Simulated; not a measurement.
## Dielectric response of ZnS (10-10) films: cost of one run

Plane-wave DFT, PBE, built-in PAW. The cell holds 32 atoms.

The input, input.yaml:

```yaml
crystal:
  lattice:
    - [3.82, 0.0, 0.0]
    - [0.0, 6.26, 0.0]
    - [0.0, 0.0, 42.2602583113]
  atoms:
    - { symbol: Zn, position: [0.0, 0.0507219025, 0.2216390098] }
    - { symbol: S, position: [0.0, 0.3877338312, 0.2054551916] }
    - { symbol: Zn, position: [0.5, 0.4875317251, 0.2330220155] }
[... 23 atom lines left out ...]
    - { symbol: Zn, position: [0.5, 0.4980095075, 0.7100647691] }
    - { symbol: S, position: [0.5, 0.8730677241, 0.712431337] }
    - { symbol: Zn, position: [0.5, -0.0124682752, 0.7669779842] }
    - { symbol: S, position: [0.5, 0.3719002644, 0.7634673774] }
    - { symbol: Zn, position: [0.0, 0.5507219029, 0.77836099] }
    - { symbol: S, position: [0.0, 0.8877338321, 0.7945448082] }
kpoints:
  mp_grid: { grid: [8, 4, 1] }
hamiltonian:
  xc: pbe
scf:
  occupations: { method: fixed }
  convergence: { dr2_threshold: 1.0e-10 }
efield:
  axis: 3
  dipole_correction: true
  ramp_position: 0.97
  ramp_width: 0.06
  amplitude: -0.05
output:
  write_potential: true
  write_density: true
  volumetric_format: npy
```

On the command line:

```
> dft run input.yaml --threads 16 --pin off --max-ram 32768MiB --backend cpu --events-out ev --progress --plain --runs-dir out
```

The cutoff in use is 420 eV. For reference, a run of the same kind (16 atoms, 15 k-points, 88 bands and 13,601 plane waves; 15 SCF cycles) took 13 s and 3.8 GiB on the same hardware.

Q: Estimate wall time and peak memory on 16 threads of Arm Neoverse V2, shared host.

A cutoff of 420 eV is a sphere of radius 10.5 Å⁻¹, so a cell of 1011 Å³ holds about V·G³/6π² = 19,750 plane waves. At two electrons a band, the 288 electrons need 144 bands, and 32 more are carried. Symmetry cuts the 8×4×1 mesh from 32 to 15 points. The run has 15 k-points, 176 bands and 19,841 plane waves. Taking the work of a cycle as k-points × spins × bands × plane waves, that is 2.9 times the reference, or 37 s at the reference's 15 cycles. The run needed 16 SCF cycles, which makes it about 40 s. One copy of the wavefunctions takes 0.78 GiB at 16 bytes a coefficient, against 0.27 GiB in the reference; grids, projectors and work arrays come on top. Measured: about 49 s, with a peak of 10 GiB. The estimate holds within 25 %.

[Logs are printed without paths, hosts, clocks, repeated set-up lines and the standing remarks that a program may print on its own settings, such as how far it seeks lower states.]

[Hosts, paths, dates, database ids (printed as entryN), source tags and the programs' standing remarks are cut or masked in the printed files.]

[Maps of the electrostatic potential energy from the program leave out the sawtooth potential of an applied field or a dipole correction, so their vacuum need not be flat; planar profiles and work functions include it.]
